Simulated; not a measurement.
# PtSe2/PtSe2 (1T bilayer): band gap by G0W0 on PBE

How far does one-shot GW move the PBE gap of PtSe2/PtSe2 (1T bilayer)?

Program: an electronic-structure code. Level of theory: PBE, then G0W0 on it, plane waves, PAW. Results are calculated unless marked as measured.

Most raw output is cut from this account.

### 1. Starting point

The cell holds 6 atoms: 2 Pt and 4 Se. Its edges and angles: a = 3.722 Å, b = 3.722 Å, c = 39.000 Å, α = 90.0°, β = 90.0°, γ = 120.0°. Regions: layer 1 (PtSe2), 3 atoms (1 Pt and 2 Se); layer 2 (PtSe2), 3 atoms (1 Pt and 2 Se). Vacuum lies along c.

The structure was relaxed with PBE-D3(BJ). The runs that relaxed it are not among those shown. Spin-orbit coupling is left out unless a step names it. The default PAW set here is soft_2. Its files were made with PBE. The Coulomb interaction is cut off across the vacuum.

### 2. The PBE band structure

The cheap functional maps the bands first; the places of the edges decide which points the dearer methods must see.

This step: DFT, PBE, plane waves, PAW.

input.yaml reads:

```yaml
crystal:
  lattice:
    - [3.7215305215, 0.0, 0.0]
    - [-1.8607652608, 3.2229399726, 0.0]
    - [0.0, 0.0, 39.0]
  atoms:
    - { symbol: Pt, position: [0.0, 0.0, 0.4328472593] }
    - { symbol: Se, position: [0.3333333333, 0.6666666667, 0.4662618763] }
    - { symbol: Se, position: [0.6666666667, 0.3333333333, 0.3989629108] }
    - { symbol: Pt, position: [0.3333333333, 0.6666666667, 0.5671668297] }
    - { symbol: Se, position: [0.0, 0.0, 0.6010370892] }
    - { symbol: Se, position: [0.6666666667, 0.3333333333, 0.5335458039] }
  periodic: [true, true, false]
kpoints:
  mp_grid: { grid: [6, 6, 1] }
  band_path:
    path:
      - [0, 0, 0]
      - [0.5, 0, 0]
      - [0.3333333333333, 0.3333333333333, 0]
      - [0, 0, 0]
    npoints: 10
hamiltonian:
  xc: pbe
scf:
  occupations: { method: fermi_dirac, width: 0.02 }
  n_extra_bands: 6
output:
  eigenvalues: true
  write_density: true
  write_potential: true
  elf: true
  volumetric_format: npy
```

Started as:

```sh
$ dft run input.yaml --threads 8 --pin off --max-ram 17510MiB --backend cpu --events-out ev --progress --plain --runs-dir out
```

Run time: 7.3 s. Hardware: 8 threads of Arm Neoverse V2, shared host; peak memory 1.6 GiB.

This step gave:

```yaml
filled_bands: 50
gap: 0.4415 eV
valence_top_at: k = (0.067, 0.067, 0.000)
conduction_bottom_at: k = (0.250, 0.000, 0.000)
least_direct_gap: 1.077 eV
cell_height: 39.00 Å
thickness_between_outer_atoms: 7.881 Å
ionisation_potential_top_face: 4.901 eV
electron_affinity_top_face: 4.460 eV
```

The gap is indirect, with the least direct gap 0.64 eV higher.

Electronic bands along the path, in eV, zero at the top of the highest nominally filled band:

```
  point  band 47  band 48  band 49  band 50  band 51  band 52  band 53  band 54
      Γ    -0.95    -0.70    -0.70    -0.33     2.02     2.02     2.32     2.32
halfway    -1.30    -1.09    -1.02    -0.72     0.44     1.34     1.54     1.99
      M    -2.65    -2.46    -2.37    -1.96     1.52     1.63     1.75     2.20
halfway    -2.09    -1.98    -1.75    -1.60     0.94     1.13     1.53     1.78
      K    -1.97    -1.76    -1.59    -1.58     0.65     0.95     1.06     1.60
halfway    -1.56    -1.31    -0.92    -0.65     0.76     0.92     1.18     1.76
      Γ    -0.95    -0.70    -0.70    -0.33     2.02     2.02     2.32     2.32
```

Valence density in the ca plane at fractional y = 0.000, with atoms of Pt and Se within 0.2 Å of it. It is the smooth field of the valence electrons, not physical close to the nuclei.

Ten steps, logarithmic in the rise over the least value, from '0' (0 e/Å³) to '9' (32 e/Å³), each cell a mean:
```
00000000000000000000125776310000000000124886
00000000000000000000113554210000000000112443
00000000000000000000112222110000000111111221
00000000000000000001111111111000011111111100
00000000000000000001111001111100011222211000
00000000000000000001111111111100011122211100
00000000000000000001111111111000001111111111
00000000000000000000112443210000000000112232
00000000000000000000124665310000000000113674
00000000000000000000136776410000000000125997
```
Columns run along c (16.0 Å, from fractional 0.21 to 0.62 of the cell), rows up along a (3.7 Å). Atoms in or near the plane, at fractional coordinates: Pt at (0.43, 0.00), Se at (0.60, 0.00).

Electrostatic potential energy in the ca plane at fractional y = 0.000, with atoms of Pt and Se within 0.2 Å of it. With pseudopotentials it is smooth inside the atoms' cores, unlike the true potential.

Ten even steps from '0' (-44 eV) to '9' (0 eV), each cell a mean:
```
99999999999999999999860000389999999999964665
99999999999999999999973002689999999999985444
99999999999999999999987667889999999998888777
99999999999999999998888888888999988888888899
99999999999999999998788998878899987777778999
99999999999999999998888998888899988887788999
99999999999999999999888888888999998888888888
99999999999999999999986325789999999999986556
99999999999999999999971000589999999999974554
99999999999999999999850000389999999999864675
```
Columns run along c (16.0 Å, from fractional 0.21 to 0.62 of the cell; values clipped at the 3rd and 97th percentile), rows up along a (3.7 Å). Atoms in or near the plane, at fractional coordinates: Pt at (0.43, 0.00), Se at (0.60, 0.00).

### 3. One-shot GW

G0W0 replaces the xc potential by the self-energy, built once from these orbitals. Only a window of levels is corrected, while the sums run over the empty bands that the input names.

This step: G0W0 on PBE, plane waves, PAW.

input.yaml, the sections that differ from step 2:

```yaml
kpoints:
  mp_grid: { grid: [6, 6, 1] }
scf:
  occupations: { method: fixed }
  convergence: { dr2_threshold: 1.0e-10 }
gw:
  n_empty_bands: 689
  ecut_chi: 75.0
  qp_bands: [v2, c2]
  qp_kpoints: band_edges
  screening: { model: contour_deformation }
# crystal, hamiltonian: as in step 2
# output: removed
```

It took 11 min on 8 threads; peak memory 14 GiB.

This step gave:

| Property | Result |
| --- | --- |
| bands summed | 739 |
| plane waves in the screening matrix | 721 |
| q-points in the mesh | 36 |
| G0W0 gap on the mesh | 1.414 eV |
| k of the valence top | 0, 0.1667, 0 |
| k of the conduction bottom | 0.3333, 0.3333, 0 |
| starting gap on the mesh | 0.8602 eV |
| Z at the valence top | 0.7202 |
| Z at the conduction bottom | 0.7187 |
| least direct G0W0 gap on the computed points | 1.615 eV |

The gap on the mesh goes from 0.86 eV to 1.41 eV, a correction of +0.55 eV. Between the two edge states, bare exchange in place of the xc potential would open the gap by 4.49 eV, and correlation takes back 3.93 eV. The start differs from the 0.44 eV found before because this mesh misses an edge.

Limits: finite bands, cutoff and mesh; coarse mesh for a sheet; no spin polarisation; d states lean on the start; no spin-orbit coupling. v1 is the top filled band, c1 the lowest empty one. Levels before and after the correction, in eV, zero at the valence-band top of each column:

```
           conduction bottom  valence top
Kohn-Sham               0.86         0.00
     G0W0               1.41         0.00
```

```
                        level  occupation  energy (eV)
Kohn-Sham      (0 0.167 0) v2           2       -0.537
Kohn-Sham      (0 0.167 0) v1           2        0.000
Kohn-Sham      (0 0.167 0) c1           0        1.113
Kohn-Sham      (0 0.167 0) c2           0        1.436
Kohn-Sham  (0.333 0.333 0) v2           2       -1.376
Kohn-Sham  (0.333 0.333 0) v1           2       -1.364
Kohn-Sham  (0.333 0.333 0) c1           0        0.860
Kohn-Sham  (0.333 0.333 0) c2           0        1.165
     G0W0      (0 0.167 0) v2           2       -0.618
     G0W0      (0 0.167 0) v1           2        0.000
     G0W0      (0 0.167 0) c1           0        1.615
     G0W0      (0 0.167 0) c2           0        1.950
     G0W0  (0.333 0.333 0) v2           2       -1.452
     G0W0  (0.333 0.333 0) v1           2       -1.445
     G0W0  (0.333 0.333 0) c1           0        1.414
     G0W0  (0.333 0.333 0) c2           0        1.700
```

How the two edges are built up, in eV (the quasiparticle level is the starting level plus Σx plus Σc less Vxc):

```
 run               edge  start      Σx     Σc     Vxc     Z     QP
G0W0        valence top  -5.16  -19.08   1.18  -17.75  0.72  -5.31
G0W0  conduction bottom  -4.30  -16.63  -2.75  -19.78  0.72  -3.89
```

### 4. What spin-orbit coupling does to the gap

Spin-orbit coupling can split or shift the edges; a non-collinear run measures by how much.

This step: DFT, PBE with spin-orbit coupling, plane waves, PAW.

input.yaml, the sections that differ from step 3:

```yaml
kpoints:
  mp_grid: { grid: [6, 6, 1] }
  band_path:
    path:
      - [0.0, 0.0, 0.0]
      - [0.5, 0.0, 0.0]
      - [0.3333333333, 0.3333333333, 0.0]
      - [0.0666666667, 0.0666666667, 0.0]
      - [0.25, 0.0, 0.0]
      - [0.2, 0.0, 0.0]
    npoints: 1
scf:
  occupations: { method: fermi_dirac, width: 0.02 }
  n_extra_bands: 12
magnetization:
  noncollinear: true
  spin_orbit: true
output:
  eigenvalues: true
# crystal, hamiltonian: as in step 3
# gw: removed
```

Run time: 36 s. Hardware: 8 threads; peak memory 4.9 GiB; 4.6 min of CPU time.

Numbers from this step:

- gap: 0.3937 eV
- valence top at: k = (0.067, 0.067, 0.000)
- conduction bottom at: k = (0.250, 0.000, 0.000)
- least direct gap: 0.9908 eV
- cell height: 39.00 Å
- thickness between outer atoms: 7.881 Å
- ionisation potential (top face): 4.832 eV
- electron affinity (top face): 4.438 eV

The gap stands −0.05 eV against PBE.

With spin-orbit coupling the PBE gap goes from 0.441 eV to 0.394 eV, a change of −0.048 eV, read at the same corners and edge points and on the mesh. Added to the G0W0 gap, 1.414 eV, it gives 1.366 eV.

### 5. What came out

| Property | Result |
| --- | --- |
| PBE gap | 0.44 eV, indirect |
| G0W0 gap on the mesh | 1.41 eV, from k = (0.000, 0.167, 0.000) to k = (0.333, 0.333, 0.000) |
| with the spin-orbit change | 1.37 eV |
| GW settings | 6×6×1 mesh, 689 empty bands, screening to 75 eV |
| known limits | not at the basis limit; coarse mesh for a sheet; no spin polarisation; d states lean on the start |

The starting gap on the GW mesh lies 0.42 eV above that of the first step, which used other files or more points, so the gap over the zone is lower by roughly that much. G0W0 changes the gap by +0.55 eV, from 0.86 eV to 1.41 eV on the mesh: the valence edge shifts by −0.14 eV and the conduction edge by +0.41 eV on the run's own scale; in a sheet such absolute shifts are far from their band limit. Z is 0.72 and 0.72 at the edges, as usual for well-defined quasiparticles. The GW step took 11 min, about 93 times the 7.3 s of the PBE step. The run is at finite bands, cutoff and mesh; with a second rung (328 bands and 41 eV gave 1.35 eV, 739 bands and 75 eV 1.41 eV), a line in one over the bands estimates the limit at 1.46 eV on this mesh. The mesh in the plane is coarse for a sheet; gap and any exciton binding can still move on denser ones. The runs have no spin polarisation. For a closed low-spin shell that is the natural state; where a d or f shell is open it is a constraint, and the gap is then not the crystal's own. With d states at the gap, one-shot GW leans hard on its start.

[Paths, hosts, dates, memory and timing lines, banners, echoed tables and standing remarks are left out of the program output.]

[Logs are printed without paths, hosts, clocks, repeated set-up lines and the standing remarks that a program may print on its own settings, such as how far it seeks lower states.]

[Runs of the session that timed out or met a known fault of the program may be left out.]

[Cells called generated may have been cut or substituted from an entry of the Crystallography Open Database or the Materials Project.]

[Hosts, paths, dates, database ids (printed as entryN), source tags and the programs' standing remarks are cut or masked in the printed files.]
